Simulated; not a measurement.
# CdO monolayer: modes against uniaxial strain along the armchair direction, normal to a, with the width clamped, part 2 of 3

Aim: how do the optical modes of CdO monolayer shift and split under this strain?

DFT LDA, scalar-relativistic, plane waves, PAW; PAW set soft_1.

So far: The structure; Bringing the structure to rest.

## 3. Tight relaxation

Phonons need small forces and stress, so the relaxation is finished with tight tolerances on 9×9×1 k points.

Input file input.yaml:

```yaml
crystal:
  lattice:
    - [3.5730685028, 0.0, 0.0]
    - [-1.7865342514, 3.0943680928, 0.0]
    - [0.0, 0.0, 23.8]
  atoms:
    - { symbol: Cd, position: [0.3333333333, 0.6666666667, 0.4201680672] }
    - { symbol: O, position: [0.6666666667, 0.3333333333, 0.4201680672] }
  periodic: [true, true, false]
kpoints:
  mp_grid: { grid: [9, 9, 1] }
hamiltonian:
  xc: lda
  pseudopotentials: { kind: paw, paw: { folder: soft_1 }, xc_functional: pbe }
scf:
  occupations: { method: fixed }
output:
  forces: true
  stress: true
  eigenvalues: true
  write_density: true
  write_potential: true
  elf: true
  volumetric_format: npy
relax:
  adjacent_minimum: "off"
  f_tol: 0.001
  max_steps: 60
  cell: { stress_2d_tol: 0.002 }
```

Run with:

```console
$ dft run input.yaml --threads 4 --pin off --max-ram 16384MiB --backend cpu --events-out ev --progress --plain --runs-dir out
```

Numbers of over 12 decimals in the logs are rounded to 6 here.

The program printed:

```text
[...]
Crystal: 2 atoms, lattice volume = 263.142 Å³
Basis set: ecut = 420 eV, 5089 PW (Γ)
Bands: 17, of which v1, the nominal top of the filled ones, is band 13 counted from 1 (12 counted from 0)
Symmetry: 12 space group operations
[...]
k-points: 12 of 81 (time reversal used)
[...]
° read free of the cell's end (the report's vacuum.weakly_bound_levels)
--- Relaxed structure (1 steps of the walk, 1 accepted, 1 SCFs on fresh bases) ---
[...]
cell:  # Å, volume = 263.1421 Å³
    - [3.573069, 0.0, 0.0]
    - [-1.786534, 3.094368, 0.0]
    - [0.0, 0.0, 23.8]
  atoms:
    - { symbol: Cd, position: [0.333333, 0.666667, 0.420168] }
    - { symbol: O, position: [0.666667, 0.333333, 0.420168] }
[key lines of the parts left out:]
SCF converged after 7 iterations
Free energy (F): -8671.852952 eV
Fermi energy:    -5.225001 eV
P = ½ c Tr σ = -0.0018 N/m
```

Wall time 3.9 s (4 threads of Arm Neoverse V1, shared host); peak memory 0.46 GiB.

Little changed from the start: no atom moved by 0.005 Å and no cell edge by 0.1 %.

Electrostatic potential energy in the ab plane at fractional z = 0.420, with atoms of Cd and O within 0.2 Å of it. With pseudopotentials it is smooth inside the atoms' cores, unlike the true potential.

Ten even steps from '_' (-44 eV) to '@' (-1 eV), each cell a mean:
```
@@@@@@%%**++====++##%%@@@@@@
@@@@%%++==------==**%%@@@@@@
@@%%++--::..::--==**%%@@@@@@
%%**==::____..--==##@@@@@@@@
##==--..____::--**%%@@@@@@@@
**==--::..::--++####**++##%%
**==------==++##**::....==%%
##++====++**%%**..______==%%
%%%%####%%@@%%::______::##@@
@@@@@@@@@@@@##..____..**@@@@
@@@@@@@@@@@@##--::--**@@@@@@
@@@@@@@@@@@@%%####%%@@@@@@@@
@@@@@@@@@@%%######%%@@@@@@@@
```
Columns run along a (3.6 Å; values clipped at the 3rd and 97th percentile), rows up along b (3.6 Å). Atoms in or near the plane, at fractional coordinates: Cd at (0.33, 0.67), O at (0.67, 0.33).

Valence density in the ab plane at fractional z = 0.420, with atoms of Cd and O within 0.2 Å of it. It is the smooth field of the valence electrons, not physical close to the nuclei.

Ten even steps from '_' (0 e/Å³) to '@' (23 e/Å³), each cell a mean:
```
____________________________
________..::::..____________
______..==**++::..__________
____..==%%@@##::____________
____::**@@%%++..____________
____::++++==..______________
____..::::..______......____
________________..::::..____
______________..::--::..____
______________..::::..______
________________..__________
____________________________
____________________________
```
Columns run along a (3.6 Å), rows up along b (3.6 Å). Atoms in or near the plane, at fractional coordinates: Cd at (0.33, 0.67), O at (0.67, 0.33).

ELF in the ab plane at fractional z = 0.420, with atoms of Cd and O within 0.2 Å of it. It is the smooth field of the valence electrons, not physical close to the nuclei.

Ten even steps from '_' (0.02) to '@' (0.94), each cell a mean:
```
____......::::::::....______
__....::--====----::..______
....::--**####==--::........
..::--**@@@@%%==::....::--::
..::==##@@@@**--..::==++++--
..::==**##++--::--**##%%##==
..::--====--..--**%%##%%%%==
..::----::..--####++++##%%==
....::....--**%%**--++####--
........::++####****####++::
______..--++##%%%%%%##++--..
______..::==++****++==::..__
______......::::::......____
```
Columns run along a (3.6 Å), rows up along b (3.6 Å). Atoms in or near the plane, at fractional coordinates: Cd at (0.33, 0.67), O at (0.67, 0.33).

The forces vanish by symmetry, within the tolerances set.

## 4. Zone-centre response at rest

Phonons follow from the second derivative of the energy, found here by linear response.

The modes at rest are the reference of the series.

input.yaml, the sections that differ from step 3:

```yaml
crystal:
  lattice:
    - [3.5730685027, 0.0, 0.0]
    - [-1.7865342514, 3.0943680928, 0.0]
    - [0.0, 0.0, 23.8]
  atoms:
    - { symbol: Cd, position: [0.3333333333, 0.6666666667, 0.4201680672] }
    - { symbol: O, position: [0.6666666667, 0.3333333333, 0.4201680672] }
  periodic: [true, true, false]
output:
  eigenvalues: true
phonons:
  method: dfpt
# kpoints, hamiltonian, scf: as in step 3
# relax: removed
```

The program printed:

```text
Warning: crystal.symmetry: narrowed to the stabiliser of the run's FFT grids — unitary ops 12 → 6. A phonons.method: dfpt run fills in the rows of the dynamical matrix that it does not solve by its symmetry operations, which is exact only for operations that map its FFT grids onto themselves: filled in by any other, the frequencies could depend on the order in which like atoms are typed, or, by more than the grids' own error, on where the crystal sits among the grids' points. Excluded: 6 operations. The run can therefore solve more perturbations, solve them on more k-points, or both, and cost more. [rest of the remark cut]
[...]
Crystal: 2 atoms, lattice volume = 263.142 Å³
Basis set: ecut = 420 eV, 5089 PW (Γ), exchange–correlation on 48×48×320 points (8 copies of the dense FFT grid, shifted against one another)
Bands: 17, of which v1, the nominal top of the filled ones, is band 13 counted from 1 (12 counted from 0)
Symmetry: 12 space group operations
k-points: 25 of 81 (irreducible under 2 space group operations, time reversal used)
[...]
SCF iter   1: F=—  HF=-8674.102147 eV  |F-HF|=—  |Δ(HF+E_count)|=         —  Δρ=5.07e-2  dr2=8.36e0  ethr=3.10e-3  ⟨swp⟩=6.1  Hψ=2123  notcnv=0  defer=47
[...]
SCF iter  12: F=-8671.852908 eV  HF=-8671.852908 eV  |F-HF|=3.09e-11  |Δ(HF+E_count)|=  7.86e-10  Δρ=1.46e-7  dr2=2.71e-11  ethr=1.00e-12  ⟨swp⟩=15.2  Hψ=4018  notcnv=0
SCF 1 converged in 12 iterations: F = -8671.852908 eV  dr2 = 2.71e-11
[...]
DFPT response loops at Γ: preconditioner auto → none (the input reference at scf.mixing.eps_inf says where Resta's filter doesn't serve); β = 0.50; Broyden in place of MSR1
SCF converged after 12 iterations
Free energy (F): -8671.852908 eV
[...]
Internal energy: -8671.852908 eV  (E = F + TS)
E sigma→0 (E₀):  -8671.852908 eV
Fermi energy:    -5.225052 eV
[...]
--- Band table (eV; the first three rows and the last of 25) ---
  k-point 0: bands = [... 9 lower, -11.6501, -7.4456, -5.2251, -5.2251, -4.5321, -1.1399 (-1.1400°), -0.0428, 0.4084]
  k-point 1: bands = [... 9 lower, -11.6242, -7.2903, -5.9472, -5.4358, -3.8445, -1.0367 (-1.0368°), 0.1610, 0.5869]
  k-point 2: bands = [... 9 lower, -11.5628, -7.0369, -6.9024, -5.9703, -2.8153, -0.7384 (-0.7384°), 0.7646, 1.1263]
  k-point 24: bands = [... 9 lower, -11.4007, -8.3618, -7.3937, -6.2730, -0.8798, 0.0292, 2.2989, 2.5668]
  ° read free of the cell's end (the report's vacuum.weakly_bound_levels)
--- Phonons (Γ-DFPT): 4 representative perturbations + reference, on 25 of 81 k-points (Σ response iterations 18) ---
  ASR residual: 3.247e-4 → 0.000e0 eV/Å²; symmetrization residual: 2.484e-5 eV/Å²
  The last average, over the group as it would stand without the narrowing to the FFT grids, took up to 3.553e-15 eV/Å² of the zone centre's force constants
  ASR residual per site (eV/Å²): 7.05e-5 3.25e-4
  Γ frequencies (cm⁻¹): 0.00 0.00 0.00 185.53 453.90 453.90
  non-analytic LO–TO correction: not included (Born effective charges unavailable; polar crystals: no LO–TO splitting at Γ)
```

Run time: 16 s. Hardware: 4 threads; peak memory 0.7 GiB.

Numbers from this step:

```
sum-rule residual before enforcement                    : 3.25e-4 eV/Å²
point group                                             : -6m2
highest optical mode at the zone centre (no LO-TO term) : 453.9 cm⁻¹
lowest optical zone-centre mode                         : 185.5 cm⁻¹
```

Without the LO-TO term. Patterns of degenerate modes are one choice out of their space. Modes at Γ, with each element's share of the kinetic energy:

```
mode  frequency (cm⁻¹)  symmetry  Cd %  O %
   1               0.0  acoustic    88   12
   2               0.0  acoustic    88   12
   3               0.0  acoustic    88   12
   4             185.5      A2''    12   88
   5             453.9        E'    12   88
   6             453.9        E'    12   88
```

Displacements in mode 4 (185.5 cm⁻¹), the largest set to 1:
```
Cd1  0.00  0.00 -0.14
O2   0.00  0.00  1.00
```

Displacements in mode 5 (453.9 cm⁻¹), the largest set to 1:
```
Cd1  0.00 -0.14  0.00
O2   0.00  1.00  0.00
```

Before it was imposed, the acoustic sum rule was missed by 3.2e-4 eV/Å². Small misses are needed for a sound result but don't prove that mesh and cutoff are converged. The lowest optical mode is real, 186 cm⁻¹.

## 5. Relaxation of a member: uniaxial strain of +5 % along the armchair direction, normal to a, with the width clamped

The cell takes a uniaxial strain of +5 % along the armchair direction, normal to a, with the width clamped. The cell is held, and the atoms relax in it.

input.yaml, the sections that differ from step 4:

```yaml
crystal:
  lattice:
    - [3.5730685027, 0.0, 0.0]
    - [-1.7865342514, 3.2490864974, 0.0]
    - [0.0, 0.0, 23.8]
  atoms:
    - { symbol: Cd, position: [0.3370298093, 0.6740596185, 0.4201680672] }
    - { symbol: O, position: [0.6629701907, 0.3259403815, 0.4201680672] }
  periodic: [true, true, false]
scf:
  occupations: { method: gaussian, width: 0.02 }
output:
  forces: true
  stress: true
  eigenvalues: true
relax:
  adjacent_minimum: "off"
  f_tol: 0.001
  max_steps: 60
# kpoints, hamiltonian: as in step 4
# phonons: removed
```

The program printed:

```text
[...]
--- Relaxed structure (5 steps of the walk, 5 accepted, 0 SCFs on fresh bases) ---
  F+E_penalty+E_count = -8671.79201846 eV   max|allowed force component| = 1.800e-5 eV/Å
  cell:  # Å, volume = 276.2992 Å³
    - [3.5730685027, 2.7492887085641517e-11, 0.0]
    - [-1.786534251375, 3.249086, 0.0]
    - [0.0, 0.0, 23.8]
  atoms:
    - { symbol: Cd, position: [0.337780, 0.675560, 0.420168] }
    - { symbol: O, position: [0.662220, 0.324440, 0.420168] }
[key lines of the parts left out:]
SCF converged after 3 iterations
Free energy (F): -8671.792018 eV
Fermi energy:    -5.067678 eV
P = ½ c Tr σ = -2.9735 N/m
```

It took 13 s on 4 threads; peak memory 0.52 GiB; 50 s of CPU time.

Relaxation path:

```
step  energy less that of the first step (eV)  largest force component (eV/Å)
   1                                   0.0000                          0.0817
   2                                  -0.0002                          0.0509
   3                                  -0.0004                          0.0015
   4                                  -0.0004                          0.0015
   5                                  -0.0004                          0.0000
```

Forces are held to the 4 operations that the run works with; a distortion that breaks them can't arise in this run.

Numbers from this step:

```yaml
gap_on_the_k_mesh: 0.6021 eV
area_per_atom: 5.805 Å²
```

The largest force component left is 0.023 meV/Å.

## 6. Zone-centre modes of the member: uniaxial strain of +5 % along the armchair direction, normal to a, with the width clamped

The zone-centre modes follow for uniaxial strain of +5 % along the armchair direction, normal to a, with the width clamped.

input.yaml, the sections that differ from step 5:

```yaml
crystal:
  lattice:
    - [3.5730685027, 0.0, 0.0]
    - [-1.7865342514, 3.2490864974, 0.0]
    - [0.0, 0.0, 23.8]
  atoms:
    - { symbol: Cd, position: [0.337779902, 0.675559804, 0.4201680672] }
    - { symbol: O, position: [0.662220098, 0.324440196, 0.4201680672] }
  periodic: [true, true, false]
scf:
  occupations: { method: fixed }
output:
  eigenvalues: true
phonons:
  method: dfpt
# kpoints, hamiltonian: as in step 5
# relax: removed
```

The program printed:

```text
[...]
Crystal: 2 atoms, lattice volume = 276.299 Å³
Basis set: ecut = 420 eV, 5369 PW (Γ), exchange–correlation on 60×60×320 points (8 copies of the dense FFT grid, shifted against one another)
Bands: 17, of which v1, the nominal top of the filled ones, is band 13 counted from 1 (12 counted from 0)
Symmetry: 4 space group operations
k-points: 25 of 81 (irreducible under 2 space group operations, time reversal used)
[...]
SCF iter   1: F=—  HF=-8674.061461 eV  |F-HF|=—  |Δ(HF+E_count)|=         —  Δρ=4.94e-2  dr2=8.61e0  ethr=3.10e-3  ⟨swp⟩=5.7  Hψ=2112  notcnv=0  defer=45
[...]
SCF iter  12: F=-8671.791976 eV  HF=-8671.791976 eV  |F-HF|=1.09e-11  |Δ(HF+E_count)|=  1.75e-10  Δρ=5.80e-8  dr2=3.34e-12  ethr=1.00e-12  ⟨swp⟩=15.6  Hψ=3451  notcnv=0
SCF 1 converged in 12 iterations: F = -8671.791976 eV  dr2 = 3.34e-12
[...]
SCF converged after 12 iterations
Free energy (F): -8671.791976 eV
[...]
Internal energy: -8671.791976 eV  (E = F + TS)
E sigma→0 (E₀):  -8671.791976 eV
Fermi energy:    -5.368776 eV
[...]
--- Band table (eV; the first three rows and the last of 25) ---
  k-point 0: bands = [... 9 lower, -11.8187, -7.2498, -5.6665, -5.3688, -4.7667, -1.1802 (-1.1802°), -0.0587, 0.3974]
  k-point 1: bands = [... 9 lower, -11.7980, -7.1192, -6.3474, -5.5504, -4.1076, -1.0939 (-1.0940°), 0.1258, 0.5584]
  k-point 2: bands = [... 9 lower, -11.7496, -7.3794, -6.7869, -6.0078, -3.0874, -0.8491 (-0.8491°), 0.6725, 1.0440]
  k-point 24: bands = [... 9 lower, -11.5085, -8.3476, -7.4269, -6.2457, -1.1780, 0.0037, 1.9891, 2.3978]
  ° read free of the cell's end (the report's vacuum.weakly_bound_levels)
[...]
ASR residual: 1.038e-4 → 0.000e0 eV/Å²; symmetrization residual: 9.235e-6 eV/Å²
[...]
ASR residual per site (eV/Å²): 4.04e-5 1.04e-4
  Γ frequencies (cm⁻¹): 0.00 0.00 0.00 211.63 360.03 408.75
[...]
```

The job ended after 23 s (4 threads; peak memory 0.75 GiB).

Numbers from this step:

```yaml
sum_rule_residual_before_enforcement: 1.04e-4 eV/Å²
point_group: mm2
highest_optical_mode_at_the_zone_centre_no_lo_to_term: 408.8 cm⁻¹
lowest_optical_zone_centre_mode: 211.6 cm⁻¹
```

Without the LO-TO term. Patterns of degenerate modes are one choice out of their space. The modes at Γ (shares of kinetic energy by element, %):

```
mode  frequency (cm⁻¹)  symmetry  Cd %  O %
   1               0.0  acoustic    88   12
   2               0.0  acoustic    88   12
   3               0.0  acoustic    88   12
   4             211.6        B1    12   88
   5             360.0        B2    12   88
   6             408.8        A1    12   88
```

Displacements in mode 4 (211.6 cm⁻¹), the largest set to 1:
```
Cd1  0.00  0.00 -0.14
O2   0.00  0.00  1.00
```

Displacements in mode 5 (360.0 cm⁻¹), the largest set to 1:
```
Cd1 -0.14  0.00  0.00
O2   1.00  0.00  0.00
```

The lowest optical mode is real, 212 cm⁻¹, and the highest lies at 408.8 cm⁻¹.

Between step 4 and this run (strain 5 %) the value for the highest optical mode at the zone centre (no LO-TO term) moves from 454 cm⁻¹ to 409 cm⁻¹ (-10 %).

## 7. Relaxation of a member: uniaxial strain of -3 % along the armchair direction, normal to a, with the width clamped

The cell takes a uniaxial strain of -3 % along the armchair direction, normal to a, with the width clamped. The cell is held, and the atoms relax in it.

input.yaml, the sections that differ from step 6:

```yaml
crystal:
  lattice:
    - [3.5730685027, 0.0, 0.0]
    - [-1.7865342514, 3.0015370501, 0.0]
    - [0.0, 0.0, 23.8]
  atoms:
    - { symbol: Cd, position: [0.3310193889, 0.6620387777, 0.4201680672] }
    - { symbol: O, position: [0.6689806111, 0.3379612223, 0.4201680672] }
  periodic: [true, true, false]
scf:
  occupations: { method: gaussian, width: 0.02 }
output:
  forces: true
  stress: true
  eigenvalues: true
relax:
  adjacent_minimum: "off"
  f_tol: 0.001
  max_steps: 60
# kpoints, hamiltonian: as in step 6
# phonons: removed
```

The program printed:

```text
[...]
Crystal: 2 atoms, lattice volume = 255.248 Å³
Basis set: ecut = 420 eV, 4941 PW (Γ)
Bands: 17, of which v1, the nominal top of the filled ones, is band 13 counted from 1 (12 counted from 0)
Symmetry: 4 space group operations
[...]
k-points: 25 of 81 (time reversal used)
[...]
--- Relaxed structure (5 steps of the walk, 5 accepted, 0 SCFs on fresh bases) ---
  F+E_penalty+E_count = -8671.83060344 eV   max|allowed force component| = 2.393e-4 eV/Å
  cell:  # Å, volume = 255.2478 Å³
    - [3.5730685027, 2.9760341689443633e-11, 0.0]
    - [-1.786534251375, 3.001537, 0.0]
    - [0.0, 0.0, 23.8]
  atoms:
    - { symbol: Cd, position: [0.329727, 0.659454, 0.420168] }
    - { symbol: O, position: [0.670273, 0.340546, 0.420168] }
[key lines of the parts left out:]
SCF converged after 5 iterations
Free energy (F): -8671.830603 eV
Fermi energy:    -4.676113 eV
P = ½ c Tr σ = 2.1711 N/m
```

Wall time 12 s (4 threads); peak memory 0.51 GiB; 46 s of CPU time.

Relaxation path:

```
step  energy less that of the first step (eV)  largest force component (eV/Å)
   1                                   0.0000                          0.1816
   2                                  -0.0009                          0.1075
   3                                  -0.0014                          0.0037
   4                                  -0.0014                          0.0037
   5                                  -0.0014                          0.0002
```

The run keeps the 4 symmetry operations that it works with, so distortions that break them were not tested.

Final coordinates:

```xyz
2
Lattice="3.5731 0.0000 0.0000 -1.7865 3.0015 0.0000 0.0000 0.0000 23.8000" Properties=species:S:1:pos:R:3
Cd    0.0000    1.9794   10.0000
O     1.7865    1.0222   10.0000
```

Numbers from this step:

* gap on the k-mesh: 0.5672 eV
* area per atom: 5.362 Å²

The largest force component left is 0.24 meV/Å.

(Continued in part 3 of 3.)

[Logs are printed without paths, hosts, clocks, repeated set-up lines and the standing remarks that a program may print on its own settings, such as how far it seeks lower states.]

[Hosts, paths, dates, database ids (printed as entryN), source tags and the programs' standing remarks are cut or masked in the printed files.]
